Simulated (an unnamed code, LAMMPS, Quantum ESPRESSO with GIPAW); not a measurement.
# Reading the 29Si spectrum of a model titanosilicate glass

The model is a titanosilicate glass of 42 atoms, Ti2Si5K14O21, relaxed by DFT. Its 29Si parameters were calculated by GIPAW (PBE, shifts against TMS).

Simulated spectrum: 29Si MAS at 15 kHz, 14.1 T (119.4 MHz), lines broadened by 4 ppm; rigid lattice, with dipolar and J couplings left out.

δ (ppm), intensity and a bar:
```
       73       0.00 
       64       0.00 
       55       0.00 
       47       0.02 #
       38       0.00 
       29       0.00 
       20       0.00 
       12       0.00 
        3       0.00 
       -6       0.00 
      -15       0.00 
      -23       0.00 
      -32       0.00 
      -41       0.00 
      -50       0.00 
      -58       0.00 
      -67       0.03 #
      -72       0.39 ############
      -76       0.18 #####
      -80       1.00 ##############################
      -84       0.44 #############
      -93       0.01 
     -102       0.00 
     -111       0.00 
     -119       0.00 
     -128       0.00 
     -137       0.00 
     -146       0.00 
     -154       0.00 
     -163       0.00 
     -172       0.00 
     -181       0.00 
     -189       0.00 
     -198       0.00 
     -207       0.01 
     -216       0.00 
     -224       0.00 
     -232       0.00
```

Well-separated maxima, weaker and overlapping ones left out (ppm: height): -72: 0.39, -80: 1.00. Spinning sidebands lie 126 ppm apart.

```csv
line,δ_iso (ppm),span on the shift scale (ppm)
1,-71.8,55.0
2,-78.8,117.7
3,-79.8,116.5
4,-80.7,100.4
5,-84.8,71.8
```

Q: Sort the Si atoms by their surroundings.

In the model: Q1: line 1; Q2: lines 2, 3, 4; Q3: line 5. Some classes lie closer than the error of the calculation, or overlap, so these parameters alone don't settle every line.

```
atom  surroundings          further  mean bond (Å)  bridge angle (°)  δ_iso (ppm)
 Si7            Q1        next 1 Ti          1.666               154        -71.8
 Si4            Q2  next 1 Si, 1 Ti          1.664               140        -78.8
 Si5            Q2        next 2 Si          1.653               143        -79.8
 Si3            Q2  next 1 Si, 1 Ti          1.660               148        -80.7
 Si6            Q3  next 2 Si, 1 Ti          1.652               136        -84.8
```

The mean 29Si shift falls with the number of bridging anions, by 5 to 8 ppm per bridge from Q1 to Q3, the order on which Qn assignments rest, though the sites also differ in their next neighbours, which move the shift too. The shares of structural units belong to this one small cell, cooled at 20 K/ps, and are not those of a real glass. With so few bridging anions this composition lies at or beyond the edge of glass formation, so the cell is a disordered model more than a glass that can be cast. The response used a single k-point, (¼, ¼, ¼). In tests on three oxide cells of about 25 atoms that left errors of 1 to 3.5 ppm on Si and Al, under 1 ppm on B, Li and H and 5 to 12 ppm on O (r.m.s., against a shifted 2×2×2 mesh); other nuclei were not tested. Spans missed by up to 10 ppm on Si and Al and by tens of ppm on O, so none are given for anions. The reference line of 29Si has a scatter of 1.4 ppm.

Wall times in the study that this comes from, which may hold more runs than are used here (PBE, K14Ti2Si5O21, 42 atoms, k-mesh 1×1×1, cutoff 55 Ry), all on 4 MPI ranks of Arm Neoverse V2, shared host:

| program | run | wall time |
| --- | --- | --- |
| Quantum ESPRESSO's pw.x | SCF | 9.5 min |
| Quantum ESPRESSO's gipaw.x | NMR shieldings | 56 min |

Each time is that of one step. Some steps read the files of earlier runs, which need not all be listed here.

[Logs are printed without paths, hosts, clocks, repeated set-up lines and the standing remarks that a program may print on its own settings, such as how far it seeks lower states.]

[Hosts, paths, dates, database ids (printed as entryN), source tags and the programs' standing remarks are cut or masked in the printed files.]

[Where a shifted k mesh is named, it is that of the shielding runs; field gradients and relaxations by the unnamed code can have run on the unshifted mesh.]

[This study's Quantum ESPRESSO runs used a patched development version (8.0dev).]
